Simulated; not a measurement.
Entries from a set of simulations; values are calculated unless marked as measured.

## Simulated STM of Ni(110)-(1x3) missing row

The cell holds 14 atoms: 14 Ni. Its edges and angles: a = 10.560 Å, b = 2.489 Å, c = 21.978 Å, α = 90.0°, β = 90.0°, γ = 90.0°. Vacuum lies along c.

- method: plane-wave DFT, r2SCAN, built-in PAW; Tersoff-Hamann images (and 3 further levels or steps)
- program: unnamed code
- settings of one run: cutoff 500 eV, 6×24×1 k-mesh, Fermi-Dirac occupations, smearing width 0.05 eV, collinear spin, surface Ni(110)-(1x3) missing row, biases (-0.1, -0.5, -1, 0.1, 0.5, 1) V, heights (3, 5) Å, PAW set soft 2, starting moments on Ni, summing to 9.8 μB
- cost: 6 runs, 1.6 h in all on 8 threads of Arm Neoverse V2, shared host (the runs of this entry)
- notes: The run is spin-polarised, with a total moment of 11.31 μB a cell (absolute 13.84). The program’s warnings: look outside group, minimisation memory short and moment headroom below auto. Windows of 0.1 eV or less hold few states of the mesh, so their images are sensitive to sampling. The in-plane cell was held at the value typed in, not relaxed.
- work function: 4.54 eV
- filled states, sample bias -0.1 V, setpoint the mean density at 3 Å: corrugation 0.79 Å, highest over Ni
- filled states, sample bias -0.1 V, setpoint the mean density at 5 Å: corrugation 0.39 Å, highest over Ni
- filled states, sample bias -0.5 V, setpoint the mean density at 3 Å: corrugation 0.98 Å, highest over Ni
- filled states, sample bias -0.5 V, setpoint the mean density at 5 Å: corrugation 0.51 Å, highest over Ni
- filled states, sample bias -1 V, setpoint the mean density at 3 Å: corrugation 1.2 Å, highest over Ni
- filled states, sample bias -1 V, setpoint the mean density at 5 Å: corrugation 0.68 Å, highest over Ni
- empty states, sample bias +0.1 V, setpoint the mean density at 3 Å: corrugation 0.56 Å, highest over Ni
- empty states, sample bias +0.1 V, setpoint the mean density at 5 Å: corrugation 0.25 Å, highest over Ni
- empty states, sample bias +0.5 V, setpoint the mean density at 3 Å: corrugation 0.93 Å, highest over Ni
- empty states, sample bias +0.5 V, setpoint the mean density at 5 Å: corrugation 0.60 Å, highest over Ni
- empty states, sample bias +1 V, setpoint the mean density at 3 Å: corrugation 1.0 Å, highest over Ni
- empty states, sample bias +1 V, setpoint the mean density at 5 Å: corrugation 0.65 Å, highest over Ni

The bright spots lie over Ni in the filled states and over Ni in the empty states, with corrugations from 0.25 to 1.2 Å. Between 3 and 5 Å the density falls as exp(−2κz) with κ from 1.13 to 1.21 Å⁻¹, so the current drops by a factor of 9.6 to 11 per ångström.

[Hosts, paths, dates, database ids (printed as entryN), source tags and the programs' standing remarks are cut or masked in the printed files.]
